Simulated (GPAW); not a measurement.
## honeycomb PAs monolayer: simulated STM images

Aim: Tersoff-Hamann images of honeycomb PAs monolayer at several biases.

Calculated with GPAW 26.7.0; GPAW, PAW setups; layer in a repeated cell with vacuum, relaxation of atoms and in-plane cell, in the first sound run; inputs show where later runs differ.

Most raw output is cut from this account.

## (1) Starting point

The cell holds 2 atoms: 1 As and 1 P. Cell: a = 3.440 Å, b = 3.440 Å, c = 17.320 Å, α = 90.0°, β = 90.0°, γ = 120.0°. Vacuum lies along c.

## (2) Relaxing the atoms

Forces are removed first; all later runs use this geometry.

run.py

```python
import json
import numpy as np
from ase import Atoms
from ase.filters import FrechetCellFilter
from ase.optimize import BFGS
from gpaw import GPAW, PW

slab = Atoms(
    ['As', 'P'],
    positions=[
        [1.72000, 0.99304, 8.00000],
        [-0.00000, 1.98608, 9.32000]],
    cell=[[3.44, 0.0, 0.0], [-1.72, 2.97913, 0.0], [0.0, 0.0, 17.32]],
    pbc=[True, True, True])

slab.calc = GPAW(mode=PW(600), xc='PBE', kpts={'size': (9, 9, 1), 'gamma': True},
                 occupations={'name': 'fermi-dirac', 'width': 0.05}, nbands='160%',
                 convergence={'density': 1e-05}, maxiter=200,
                 symmetry={'tolerance': 1e-3}, txt='slab.txt')
result = {}
# The in-plane cell is free; stress needs a cell that repeats along all three vectors
path = []
opt = BFGS(FrechetCellFilter(slab, mask=[1, 1, 0, 0, 0, 1]), maxstep=0.2)
opt.attach(lambda: path.append((slab.get_potential_energy(), slab.positions.tolist(), slab.get_forces().tolist())))
result['relaxed'] = bool(opt.run(fmax=0.02, steps=45))
result['path'] = path
result['cell'] = slab.cell.tolist()
print('in-plane lattice', slab.cell.cellpar().round(4)[[0, 1, 5]])
energy = slab.get_potential_energy()
fermi = slab.calc.get_fermi_level()
v = slab.calc.get_electrostatic_potential().mean((0, 1)) - fermi
n = slab.calc.get_pseudo_density().mean((0, 1))
L = slab.cell[2, 2]
z = np.arange(len(v)) * L / len(v)
low, high = slab.positions[:, 2].min(), slab.positions[:, 2].max()
below, above = np.interp([low - 5.8, high + 5.8], z, v)
slopes = [np.interp(x, z, np.gradient(v, z)) for x in (low - 5.8, high + 5.8)]
eps = np.array([[slab.calc.get_eigenvalues(k, s) for k in range(len(slab.calc.get_ibz_k_points()))]
                for s in range(slab.calc.get_number_of_spins())]) - fermi
top, bottom = eps[eps < 0].max(), eps[eps > 0].min()
dipole = slab.get_dipole_moment()[2]
print(f'energy {energy:.4f} eV, Fermi level {fermi:.4f} eV, dipole {dipole:.5f} e A')
print(f'potential 5.8 A off the faces, from the Fermi level: lower {below:.4f} eV, upper {above:.4f} eV')
print(f'slope of the potential there: lower {slopes[0]:.5f}, upper {slopes[1]:.5f} eV/A')
print(f'nearest levels on the mesh: {top:.4f} and {bottom:.4f} eV')
print('magnetic moment', round(slab.get_magnetic_moment(), 3))
result.update(energy=energy, fermi=fermi, dipole=dipole, below=below, above=above, slopes=slopes, edges=[top, bottom],
              z=z.tolist(), v=v.tolist(), n=n.tolist(), positions=slab.positions.tolist(),
              forces=slab.get_forces(apply_constraint=False).tolist(), moments=slab.get_magnetic_moments().tolist())
json.dump(result, open('result.json', 'w'))
```

Command:

```console
> OMP_NUM_THREADS=1 OPENBLAS_NUM_THREADS=1 python run.py
```

It took 32 s on 1 thread of Arm Neoverse V2, shared host; peak memory 0.24 GiB.

This step gave:

```
dipole along the normal                    : -0.03647 e·Å
levels nearest the Fermi level on the mesh : -0.8973, 0.9390 eV from the Fermi level
```

Table of electrostatic potential energy of an electron (without an applied field's), less the Fermi level, planar mean by z:

```
z (Å)  electrostatic potential energy of an electron (without an applied field's), less the Fermi level, planar mean (eV)
  0.0                                                                                                                4.90
  0.5                                                                                                                4.88
  1.0                                                                                                                4.86
  1.5                                                                                                                4.85
  2.0                                                                                                                4.83
  2.5                                                                                                                4.81
  3.0                                                                                                                4.79
  3.5                                                                                                                4.77
  4.0                                                                                                                4.75
  4.5                                                                                                                4.73
  5.0                                                                                                                4.70
  5.5                                                                                                                4.65
  6.0                                                                                                                4.49
  6.5                                                                                                                3.92
  7.0                                                                                                                1.75
  7.5                                                                                                               -5.82
  8.0                                                                                                               -15.9
  8.5                                                                                                               -9.00
  9.0                                                                                                               -10.7
  9.5                                                                                                               -11.8
 10.0                                                                                                              -0.811
 10.5                                                                                                                3.64
 11.0                                                                                                                4.77
 11.5                                                                                                                5.03
 12.0                                                                                                                5.07
 12.5                                                                                                                5.07
 13.0                                                                                                                5.06
 13.5                                                                                                                5.04
 14.0                                                                                                                5.02
 14.5                                                                                                                5.01
 15.0                                                                                                                4.99
 15.5                                                                                                                4.97
 16.0                                                                                                                4.95
 16.5                                                                                                                4.93
 17.0                                                                                                                4.91
```

The pseudo valence density, planar mean by z:

```
z (Å)  pseudo valence density, planar mean (e/Å³)
 0.00                                           0
 0.53                                           0
 0.88                                           0
 1.41                                           0
 1.77                                           0
 2.30                                           0
 2.83                                      1.6e-6
 3.18                                      3.9e-6
 3.71                                      1.6e-5
 4.24                                      6.6e-5
 4.60                                      1.7e-4
 5.13                                      7.0e-4
 5.48                                     0.00183
 6.01                                     0.00787
 6.54                                      0.0342
 6.89                                      0.0868
 7.42                                       0.255
 7.95                                       0.168
 8.31                                       0.338
 8.84                                       0.405
 9.19                                       0.306
 9.72                                       0.263
10.25                                       0.122
10.60                                      0.0496
11.13                                      0.0111
11.66                                     0.00244
12.02                                      9.0e-4
12.55                                      2.1e-4
12.90                                      7.8e-5
13.43                                      1.9e-5
13.96                                      3.8e-6
14.32                                      1.1e-6
14.85                                      9.3e-7
15.38                                           0
15.73                                           0
16.26                                           0
16.61                                           0
17.14                                           0
```

The relaxation lowered the energy of the cell by 0.00166 eV (energies extrapolated to zero smearing; the optimiser's log prints free energies). The largest force left on a free atom is 0.013 eV/Å.

(Part 1 of 2 ends here.)

[Logs are printed without paths, hosts, clocks, repeated set-up lines and the standing remarks that a program may print on its own settings, such as how far it seeks lower states.]

[Hosts, paths, dates, database ids (printed as entryN), source tags and the programs' standing remarks are cut or masked in the printed files.]
